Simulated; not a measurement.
# Scatterers in a Nb chain started as a zigzag

Which defect blocks the current most, and in which spin?

Method: DFT RPBE, plane waves, PAW; relaxation of a chain's period, in the first sound run; inputs show where later runs differ.

**1. The structure**

The cell holds 2 atoms: 2 Nb. Its edges and angles: a = 9.000 Å, b = 7.500 Å, c = 5.503 Å, α = 90.0°, β = 90.0°, γ = 90.0°. Vacuum lies along a and b. The structure's axis is c.

**2. The relaxed wire**

Band widths follow the bond lengths, so the chain is relaxed first. The atoms and the third cell vector are free; the box across stays fixed as vacuum. Moments are seeded so that a magnetic state can form if it lies lower. A Fermi-Dirac smearing is set since the result may be a metal. The pressure printed is a third of the stress's trace over the whole box, vacuum included; only the stress along the axis is relaxed.

Contents of input.yaml:

```yaml
crystal:
  lattice:
    - [9.0, 0.0, 0.0]
    - [0.0, 7.5, 0.0]
    - [0.0, 0.0, 5.5025293987]
  atoms:
    - { symbol: Nb, position: [0.418729256, 0.5, 0.0], spin: 2.0 }
    - { symbol: Nb, position: [0.581270744, 0.5, 0.5], spin: 2.0 }
magnetization:
  spin_polarized: true
kpoints:
  mp_grid: { grid: [1, 1, 15] }
scf:
  occupations: { method: fermi_dirac, width: 0.05 }
hamiltonian:
  xc: rpbe
relax:
  cell: { fix: [a, b, alpha, beta, gamma] }
  max_steps: 60
```

The run is started by

```bash
dft run input.yaml --threads 4 --pin off --max-ram 8192MiB --backend cpu --events-out ev --progress --plain --runs-dir out
```

Numbers of over 12 decimals in the logs are rounded to 6 here.

The program printed:

```text
Engine: dft, x86_64-unknown-linux-gnu
Pseudopotentials: kind: paw
Pseudopotential: Nb, paw, valence charge 13, recommended cutoff 420 eV (normal), Nb.paw
Functional definition: RPBE
  parameter kappa = 0.804
  parameter beta = 0.066725
  exchange = rpbe_x(kappa = kappa, mu = beta*pi^2/3)
  correlation = pbe_c(beta = beta)
Crystal: 2 atoms, lattice volume = 371.421 Å³
Basis set: ecut = 420 eV, 7301 PW (Γ), exchange–correlation on 128×108×80 points (8 copies of the dense FFT grid, shifted against one another)
Bands: 19, of which v1, the nominal top of the filled ones, is band 13 counted from 1 (12 counted from 0)
Symmetry: 8 space group operations
Space group: Pmma (ITA 51), of the structure as read, at distance tolerance 7.2e-5 Å
Magnetic group: BNS 51.289 (UNI 387), of the structure as read, at distance tolerance 7.2e-5 Å
k-points: 8 of 15
Non-local potential: Nb, projectors of the file, l = 0: 3, l = 1: 2, l = 2: 2, l = 3: 1
PAW form: soft (Blöchl's): semilocal exchange-correlation on the pseudo side does not see the compensation charge
PAW frozen core: Nb, regenerated for the run's functional, and the local potential with it (the file was generated under x = pbe(κ = 0.804, μ = 0.219515), c = pbe(β = 0.066725))
PAW one-centre angular grid: Nb, 590 points (default); XC on 64 Gauss nodes
Initial density: superposition of atomic densities (neutral atoms: chi_scale 0, normalization atom)
Starting moments: Σ|m| = 4 μB on 2 of 2 sites
Initial wavefunctions: pseudopotential atomic-orbital guess
Functional: x = rpbe, c = pbe(β = 0.066725)
SCF iter   1: F=—  HF=-9108.266625 eV  |F-HF|=—  |Δ(HF+E_count)|=         —  Δρ=1.06e-2 (↑1.00e-2 ↓1.06e-2)  dr2=2.62e0  dr2_m=8.95e-2  M=5.031 μB ∫|m|=5.031 μB  β_m=0.30  ethr=3.10e-3  ⟨swp⟩=5.8  Hψ=1386  notcnv=0
Mixer restart at iter 1: flushing history
preconditioner: auto → LDOS  [metal: Δε(μ)=0.020 eV  Ē_g=1.724 eV  σ=0.050 eV  W_gap=0.10  n_scr=34 (ndim 8)  ℏωp=6.1 eV  f_vac=0.585  D(μ)=9.41/eV (n_scr^D=56)]
spin=Collinear: LDOS preconditioning applied to the charge; magnetization (m = ρ↑ − ρ↓) channel mixes plain (no charge-response kernel on spin).
SCF iter   2: F=—  HF=-9108.076353 eV  |F-HF|=—  |Δ(HF+E_count)|=   1.90e-1  Δρ=8.29e-3 (↑7.14e-3 ↓8.29e-3)  dr2=1.11e0  dr2_m=8.37e-2  M=5.367 μB ∫|m|=5.367 μB  β_m=0.57  ethr=3.10e-3  ⟨swp⟩=2.5  Hψ=598  notcnv=0
SCF iter   3: F=—  HF=-9108.247546 eV  |F-HF|=—  |Δ(HF+E_count)|=   1.71e-1  Δρ=6.39e-3 (↑6.39e-3 ↓4.98e-3)  dr2=7.53e-2  dr2_m=8.38e-2  M=6.422 μB ∫|m|=6.422 μB  β_m=0.78  ethr=3.10e-3  ⟨swp⟩=2.4  Hψ=514  notcnv=0
SCF iter   4: F=—  HF=-9108.725169 eV  |F-HF|=—  |Δ(HF+E_count)|=         —  Δρ=4.19e-3 (↑4.02e-3 ↓4.19e-3)  dr2=6.63e-2  dr2_m=4.55e-2  M=7.352 μB ∫|m|=7.352 μB  β_m=0.78  ethr=2.90e-4  ⟨swp⟩=2.6  Hψ=743  notcnv=0
Mixer restart at iter 4: flushing history
SCF iter   5: F=—  HF=-9108.725734 eV  |F-HF|=—  |Δ(HF+E_count)|=   5.65e-4  Δρ=1.33e-3 (↑1.25e-3 ↓1.33e-3)  dr2=5.26e-3  dr2_m=4.34e-3  M=7.414 μB ∫|m|=7.414 μB  β_m=0.89  ethr=2.55e-4  ⟨swp⟩=2.9  Hψ=595  notcnv=0
SCF iter   6: F=—  HF=-9108.736930 eV  |F-HF|=—  |Δ(HF+E_count)|=   1.12e-2  Δρ=7.41e-4 (↑7.15e-4 ↓7.41e-4)  dr2=3.63e-3  dr2_m=1.30e-3  M=7.528 μB ∫|m|=7.528 μB  β_m=0.87  ethr=2.02e-5  ⟨swp⟩=2.0  Hψ=582  notcnv=0  defer=2
SCF iter   7: F=—  HF=-9108.736958 eV  |F-HF|=—  |Δ(HF+E_count)|=   2.85e-5  Δρ=2.19e-4 (↑2.19e-4 ↓1.79e-4)  dr2=1.53e-4  dr2_m=9.06e-5  M=7.562 μB ∫|m|=7.562 μB  β_m=0.94  ethr=1.39e-5  ⟨swp⟩=2.1  Hψ=550  notcnv=0  defer=2
SCF iter   8: F=—  HF=-9108.737267 eV  |F-HF|=—  |Δ(HF+E_count)|=   3.08e-4  Δρ=9.88e-5 (↑9.88e-5 ↓5.39e-5)  dr2=3.89e-5  dr2_m=1.11e-5  M=7.585 μB ∫|m|=7.585 μB  β_m=0.97  ethr=5.87e-7  ⟨swp⟩=2.0  Hψ=602  notcnv=0  defer=2
SCF iter   9: F=—  HF=-9108.737307 eV  |F-HF|=—  |Δ(HF+E_count)|=   4.05e-5  Δρ=4.33e-5 (↑4.33e-5 ↓3.42e-5)  dr2=5.72e-6  dr2_m=3.60e-6  M=7.596 μB ∫|m|=7.596 μB  β_m=0.98  ethr=1.50e-7  ⟨swp⟩=2.0  Hψ=562  notcnv=0  defer=2
SCF iter  10: F=—  HF=-9108.737314 eV  |F-HF|=—  |Δ(HF+E_count)|=   7.30e-6  Δρ=1.11e-5 (↑1.11e-5 ↓4.24e-6)  dr2=4.90e-7  dr2_m=1.02e-7  M=7.599 μB ∫|m|=7.599 μB  β_m=0.99  ethr=2.20e-8  ⟨swp⟩=2.1  Hψ=555  notcnv=0  defer=2
SCF iter  11: F=—  HF=-9108.737314 eV  |F-HF|=—  |Δ(HF+E_count)|=   8.72e-8  Δρ=2.75e-6 (↑2.75e-6 ↓1.20e-6)  dr2=3.56e-8  dr2_m=4.80e-9  M=7.599 μB ∫|m|=7.599 μB  β_m=0.99  ethr=1.88e-9  ⟨swp⟩=2.8  Hψ=515  notcnv=0  defer=2
SCF iter  12: F=-9108.737314 eV  HF=-9108.737314 eV  |F-HF|=1.20e-7  |Δ(HF+E_count)|=   4.69e-8  Δρ=6.19e-7 (↑6.19e-7 ↓3.12e-7)  dr2=2.06e-9  dr2_m=2.61e-10  M=7.600 μB ∫|m|=7.600 μB  ethr=1.37e-10  ⟨swp⟩=1.9  Hψ=1056  notcnv=0
SCF 1 converged in 12 iterations: F = -9108.737314 eV  dr2 = 2.06e-9
  greatest PAW one-centre occupation: 0.998 electrons in one spin orbital (limit 2), on the Nb atom at site 1 (counted from 0), in its partial waves of l = 0
relax step   1: F+E_penalty+E_count = -9108.73731411 eV  Δ(F+E_penalty+E_count) = +0.000e0 eV  max|allowed force component| = 1.034e0 eV/Å  Δτ_max = 0.0000 Å  P = -1.052 GPa  Ω = 371.421 Å³  fix = [a, b, alpha, beta, gamma]  reactions: a -0.749, b -0.231 GPa  (12 SCF iters, dr2 threshold 1.00e-7 eV, accepted)
Crystal: 2 atoms, lattice volume = 363.683 Å³
Basis set: ecut = 420 eV, 7125 PW (Γ), exchange–correlation on 128×108×80 points (8 copies of the dense FFT grid, shifted against one another)
Initial density: handed on by an earlier stage of this run
Starting moments: Σ|m| = 4 μB on 2 of 2 sites; this step starts from the density that it was given
Initial wavefunctions: those handed on with the density
iter 1 solved again at ethr=6.71e-4 eV; its pass at ethr=3.10e-3 eV (dr2=1.74e-1 eV) is discarded
SCF iter   1: F=—  HF=-9108.702198 eV  |F-HF|=—  |Δ(HF+E_count)|=         —  Δρ=8.10e-3 (↑8.10e-3 ↓7.78e-3)  dr2=1.76e-1  dr2_m=1.76e-1  M=7.324 μB ∫|m|=7.324 μB  β_m=0.30  ethr=6.71e-4  ⟨swp⟩=1.0  Hψ=1874  notcnv=0
preconditioner: auto → LDOS  [metal: Δε(μ)=0.068 eV  Ē_g=2.462 eV  σ=0.050 eV  W_gap=0.31  n_scr=34 (ndim 8)  ℏωp=6.2 eV  f_vac=0.629  D(μ)=4.22/eV (n_scr^D=20)]
spin=Collinear: LDOS preconditioning applied to the charge; magnetization (m = ρ↑ − ρ↓) channel mixes plain (no charge-response kernel on spin).
SCF iter   2: F=—  HF=-9108.836296 eV  |F-HF|=—  |Δ(HF+E_count)|=   1.34e-1  Δρ=5.91e-3 (↑5.91e-3 ↓5.59e-3)  dr2=7.28e-2  dr2_m=9.63e-2  M=7.359 μB ∫|m|=7.359 μB  β_m=0.62  ethr=6.71e-4  ⟨swp⟩=2.9  Hψ=501  notcnv=0
[...]
relax step  13: F+E_penalty+E_count = -9113.12564652 eV  Δ(F+E_penalty+E_count) = -4.800e-2 eV  max|allowed force component| = 5.776e-1 eV/Å  Δτ_max = 0.0043 Å  P = +0.013 GPa  Ω = 196.261 Å³  energy of the carried Pulay correction = +4.613e-3 eV  fix = [a, b, alpha, beta, gamma]  reactions: a +0.910, b -0.357 GPa  (11 SCF iters, dr2 threshold 2.00e-7 eV, accepted)
relax step  14: F+E_penalty+E_count = -9113.14140171 eV  Δ(F+E_penalty+E_count) = -1.576e-2 eV  max|allowed force component| = 3.499e-1 eV/Å  Δτ_max = 0.0372 Å  P = -0.340 GPa  Ω = 192.117 Å³  energy of the carried Pulay correction = +4.756e-3 eV  fix = [a, b, alpha, beta, gamma]  reactions: a -0.445, b -0.386 GPa  (11 SCF iters, dr2 threshold 2.00e-7 eV, accepted)
relax step  15: F+E_penalty+E_count = -9113.14560812 eV  Δ(F+E_penalty+E_count) = -4.206e-3 eV  max|allowed force component| = 3.406e-3 eV/Å  Δτ_max = 0.0122 Å  P = -0.074 GPa  Ω = 192.398 Å³  energy of the carried Pulay correction = +4.746e-3 eV  fix = [a, b, alpha, beta, gamma]  reactions: a +0.092, b -0.382 GPa  (11 SCF iters, dr2 threshold 2.00e-7 eV, accepted)
relax step  16: F+E_penalty+E_count = -9113.14558918 eV  Δ(F+E_penalty+E_count) = +1.894e-5 eV  max|allowed force component| = 4.379e-3 eV/Å  Δτ_max = 0.0013 Å  P = -0.118 GPa  Ω = 192.876 Å³  energy of the carried Pulay correction = +4.729e-3 eV  fix = [a, b, alpha, beta, gamma]  (7 SCF iters, dr2 threshold 1.09e-8 eV, rejected (line search))
relax step  17: F+E_penalty+E_count = -9113.14564704 eV  Δ(F+E_penalty+E_count) = -3.892e-5 eV  max|allowed force component| = 8.970e-5 eV/Å  Δτ_max = 0.0005 Å  P = -0.099 GPa  Ω = 192.628 Å³  energy of the carried Pulay correction = +4.738e-3 eV  fix = [a, b, alpha, beta, gamma]  reactions: a +0.083, b -0.380 GPa  (10 SCF iters, accepted)
Basis set: ecut = 420 eV, 3771 PW (Γ), exchange–correlation on 128×108×40 points (8 copies of the dense FFT grid, shifted against one another)
Initial wavefunctions: pseudopotential atomic-orbital guess (no wavefunctions were taken with the density)
iter 1 solved again at ethr=2.92e-7 eV; its pass at ethr=3.10e-3 eV (dr2=7.60e-5 eV) is discarded
SCF iter   1: F=—  HF=-9113.144414 eV  |F-HF|=—  |Δ(HF+E_count)|=         —  Δρ=7.17e-5 (↑7.17e-5 ↓7.17e-5)  dr2=6.08e-6  dr2_m=3.17e-14  M=0.000 μB ∫|m|=0.000 μB  β_m=0.65  ethr=2.92e-7  ⟨swp⟩=3.9  Hψ=2376  notcnv=0
preconditioner: auto → Resta (q_TF=auto, 1.954 Å⁻¹)  ε∞=7.8  [insulator: Δε(μ)=0.140 eV  Ē_g=3.241 eV  σ=0.050 eV  W_gap=0.60  n_scr=20 (ndim 8)  ℏωp=8.5 eV  f_vac=0.573  D(μ)=1.78/eV (n_scr^D=8)  ε∞_Penn≈7.8  vacuum switching on, ρ_ref=7.6e-4 e/Å³]
spin=Collinear: Resta preconditioning applied to the charge; magnetization (m = ρ↑ − ρ↓) channel mixes plain (no charge-response kernel on spin).
SCF iter   2: F=—  HF=-9113.144423 eV  |F-HF|=—  |Δ(HF+E_count)|=   9.13e-6  Δρ=2.65e-5 (↑2.65e-5 ↓2.65e-5)  dr2=7.71e-7  dr2_m=1.47e-14  M=0.000 μB ∫|m|=0.000 μB  β_m=0.58  ethr=2.34e-8  ⟨swp⟩=3.0  Hψ=544  notcnv=0
SCF iter   3: F=—  HF=-9113.144425 eV  |F-HF|=—  |Δ(HF+E_count)|=   2.12e-6  Δρ=9.82e-6 (↑9.82e-6 ↓9.82e-6)  dr2=2.13e-7  dr2_m=1.00e-14  M=0.000 μB ∫|m|=0.000 μB  β_m=0.79  ethr=2.96e-9  ⟨swp⟩=2.4  Hψ=426  notcnv=0
SCF iter   4: F=—  HF=-9113.144426 eV  |F-HF|=—  |Δ(HF+E_count)|=   4.03e-7  Δρ=2.63e-6 (↑2.63e-6 ↓2.63e-6)  dr2=3.73e-8  dr2_m=2.32e-15  M=0.000 μB ∫|m|=0.000 μB  β_m=0.89  ethr=8.19e-10  ⟨swp⟩=2.0  Hψ=384  notcnv=0
SCF iter   5: F=—  HF=-9113.144426 eV  |F-HF|=—  |Δ(HF+E_count)|=   2.63e-8  Δρ=3.58e-7 (↑3.58e-7 ↓3.57e-7)  dr2=1.20e-9  dr2_m=1.31e-15  M=0.000 μB ∫|m|=0.000 μB  β_m=0.95  ethr=1.43e-10  ⟨swp⟩=2.6  Hψ=462  notcnv=0
SCF iter   6: F=—  HF=-9113.144426 eV  |F-HF|=—  |Δ(HF+E_count)|=   8.64e-9  Δρ=9.76e-8 (↑9.76e-8 ↓9.72e-8)  dr2=2.63e-10  dr2_m=2.90e-16  M=0.000 μB ∫|m|=0.000 μB  β_m=0.97  ethr=4.61e-12  ⟨swp⟩=2.3  Hψ=460  notcnv=0
SCF iter   7: F=—  HF=-9113.144426 eV  |F-HF|=—  |Δ(HF+E_count)|=  2.02e-10  Δρ=3.36e-8 (↑3.36e-8 ↓3.33e-8)  dr2=2.48e-11  dr2_m=1.21e-16  M=0.000 μB ∫|m|=0.000 μB  β_m=0.99  ethr=1.01e-12  ⟨swp⟩=2.1  Hψ=380  notcnv=0
SCF iter   8: F=-9113.144426 eV  HF=-9113.144426 eV  |F-HF|=0.00e0  |Δ(HF+E_count)|=  4.00e-11  Δρ=1.13e-8 (↑1.13e-8 ↓1.12e-8)  dr2=2.36e-12  dr2_m=3.06e-17  M=0.000 μB ∫|m|=0.000 μB  ethr=1.00e-12  ⟨swp⟩=4.9  Hψ=1257  notcnv=0
the starting moments were not kept: the SCF closed with an absolute magnetisation of 4.8e-8 μB, where they sum to 4 μB in size (2 sites). That is at most 0.1 of that sum. Measured as dr2_m measures the in/out step, that magnetisation stands 1.5e-16 eV from none, at or under the dr2_threshold of 2.0e-11 eV: it is no larger than a step whose dr2_m would equal this threshold.
SCF 18 converged in 8 iterations: F = -9113.144426 eV  dr2 = 2.36e-12
relax step  18: F+E_penalty+E_count = -9113.14442581 eV  Δ(F+E_penalty+E_count) = +1.221e-3 eV  max|allowed force component| = 8.761e-4 eV/Å  Δτ_max = 0.0000 Å  P = -0.101 GPa  Ω = 192.628 Å³  fix = [a, b, alpha, beta, gamma]  reactions: a +0.083, b -0.383 GPa  stress off target by 2.48e-3 GPa on what of the cell is left free  SCF on the basis re-selected at this cell (its energy is not comparable with the rows above)  (8 SCF iters)
basis re-selected at this cell: Δ(F+E_penalty+E_count) = +1.221e-3 eV, ΔP = -0.002 GPa vs the last step (what re-selecting the basis moved, of the pressure what is left beyond the Pulay correction that the steps carried, after the strain that the cell walked since its last selection, with what the two solves' SCF thresholds leave and, on support functions, any second-order correction that the steps lacked; it is no measure of the basis error at this ecutwfc). The dense FFT grid was sized anew with the basis: this SCF ran on 64×54×20 points, the steps before it on 64×54×40, so part of this shift can come from that change (see relax.cell in the input reference). [rest of the remark cut]
SCF converged after 8 iterations
Magnetization: 0.0000 μB (13.0000 up, 13.0000 down)
Absolute magnetization: 0.0000 μB (∫|ρ↑−ρ↓|, with the PAW one-centre terms)
Spin contamination: 0.0000 ħ² per cell (⟨S²⟩ above its minimum at these occupations)
Per-site moments (μB) at R_I (Å): [(-5.562813384948389e-9, 0.996362), (-5.562813347726054e-9, 0.996362)]
Free energy (F): -9113.144426 eV
Harris-Foulkes:  -9113.144426 eV  (|F-HF|=0.00e0)
Internal energy: -9113.128949 eV  (E = F + TS)
E sigma→0 (E₀):  -9113.136687 eV
Entropy (-TS):   -0.015477 eV (-7.738 meV/atom)
Fermi energy:    0.852541 eV
--- Per-component energies (eV) ---
  E_band       = -581.470743
  E_kinetic    = 789.251805
  E_local      = -5733.606795  (includes V_loc(G=0)·N_el)
  E_nonlocal   = 246.193930
  E_hartree    = 2376.487479
  E_xc         = -347.168728
  E_vxc        = -419.518832  (∫ρ·V_xc dr)
  E_paw        = -6162.424608  (= ΣΔE_a)
  E_vpaw       = -216.765751  (= ΣTr[D̂ρ^β])
  E_aug_tail   = 0.000015  (compensation charges beyond the density's cutoff)
  E_ewald      = -281.690190
  E_core_change = -0.171857  (= ΣΔE_core)
  E_smearing   = -0.015477  (= −TS)
  E_closure    = 0.000000  (closes the sum)
  Σ components = -9113.144426   (vs F -9113.144426, Δ=0.00e0)
--- Forces (eV/Å), atoms counted from 1 ---
  atom   1  Nb    -0.00087612     0.00000000     0.00000000
  atom   2  Nb     0.00087612     0.00000000     0.00000000
  max |Σ_I F_I| component: 0.00e0 eV/Å
--- Stress (GPa, compression-positive) ---
        0.083315       0.000000       0.000000
        0.000000      -0.382708       0.000000
        0.000000       0.000000      -0.002482
  P = ⅓ Tr σ = -0.1006 GPa (-1.006 kbar)
--- Relaxed structure (17 steps of the walk, 16 accepted, 1 SCFs on fresh bases) ---
  F+E_penalty+E_count = -9113.14442581 eV   max|allowed force component| = 8.761e-4 eV/Å   (the final SCF, on the basis selected at the relaxed cell)
  cell:  # Å, volume = 192.6280 Å³
    - [9.0, 0.0, 0.0]
    - [0.0, 7.5, 0.0]
    - [0.0, 0.0, 2.853748]
  atoms:
    - { symbol: Nb, position: [0.391726, 0.5, 0.0] }
    - { symbol: Nb, position: [0.608274, 0.5, 0.5] }
```

Run time: 34 s. Hardware: 4 threads of AMD EPYC 9R14 (Zen 4), shared host; peak memory 0.72 GiB.

The steps of the relaxation:

| step | energy less that of the first step (eV) | largest force component (eV/Å) | pressure (GPa) | volume (Å³) |
| --- | --- | --- | --- | --- |
| 1 | 0.0000 | 1.0341 | -1.05 | 371.42 |
| 2 | -0.2978 | 0.1131 | -0.59 | 363.68 |
| 3 | -0.4575 | 0.3984 | -0.51 | 347.08 |
| 4 | -0.7180 | 0.1494 | -0.88 | 328.67 |
| 5 | -1.1462 | 1.2910 | -2.07 | 310.42 |
| 6 | -2.0024 | 0.8274 | -1.98 | 292.40 |
| 7 | -2.4007 | 0.0865 | -0.36 | 274.31 |
| 8 | -2.6756 | 0.9337 | -1.88 | 259.50 |
| 9 | -3.1296 | 0.1602 | -1.43 | 241.40 |
| 10 | -3.7420 | 0.9152 | -1.16 | 223.23 |
| 11 | -4.2578 | 1.1676 | -1.79 | 205.01 |
| 12 | -4.3403 | 1.2429 | 1.47 | 187.23 |
| 13 | -4.3883 | 0.5776 | 0.01 | 196.26 |
| 14 | -4.4041 | 0.3499 | -0.34 | 192.12 |
| 15 | -4.4083 | 0.0034 | -0.07 | 192.40 |
| 16 | -4.4083 | 0.0044 | -0.12 | 192.88 |
| 17 | -4.4083 | 0.0001 | -0.10 | 192.63 |
| 18* | -4.4071 | 0.0009 | -0.10 | 192.63 |

Relaxation steps marked * repeat the geometry before them on a plane-wave basis chosen anew for their cell, so energy and pressure can jump there. Relaxation step 16 was tried and not accepted.

The run keeps the 8 symmetry operations that it works with, so distortions that break them were not tested.

| cell as run | before | after | change |
| --- | --- | --- | --- |
| c (Å) | 5.503 | 2.854 | -48.1 % |

The atoms that moved most (Å, along periodic axes as changes of fractional coordinates times the final cell, across vacuum about the mean position):

| atom | dx | dy | dz | length |
| --- | --- | --- | --- | --- |
| Nb1 | -0.243 | 0.000 | 0.000 | 0.243 |
| Nb2 | 0.243 | 0.000 | 0.000 | 0.243 |

The relaxed structure:

```xyz
2
Lattice="9.0000 0.0000 0.0000 0.0000 7.5000 0.0000 0.0000 0.0000 2.8537" Properties=species:S:1:pos:R:3
Nb    3.5255    3.7500    0.0000
Nb    5.4745    3.7500    1.4269
```

Numbers from this step:

```yaml
energy_at_zero_smearing: -9113.1367 eV
cell_length_along_the_wire: 2.854 Å
```

The cell's length comes to 2.854 Å with no moment. That is -48 % against the start, more than a small adjustment.

The cell shrank by 48.1 % in its periodic edges. From the first step to the last the energy fell by 4.407 eV, across changes of basis, and the largest move was 0.24 Å (Nb1 and 1 other atom alike).

(Continued in part 2 of 3.)

[Logs are printed without paths, hosts, clocks, repeated set-up lines and the standing remarks that a program may print on its own settings, such as how far it seeks lower states.]

[Hosts, paths, dates, database ids (printed as entryN), source tags and the programs' standing remarks are cut or masked in the printed files.]
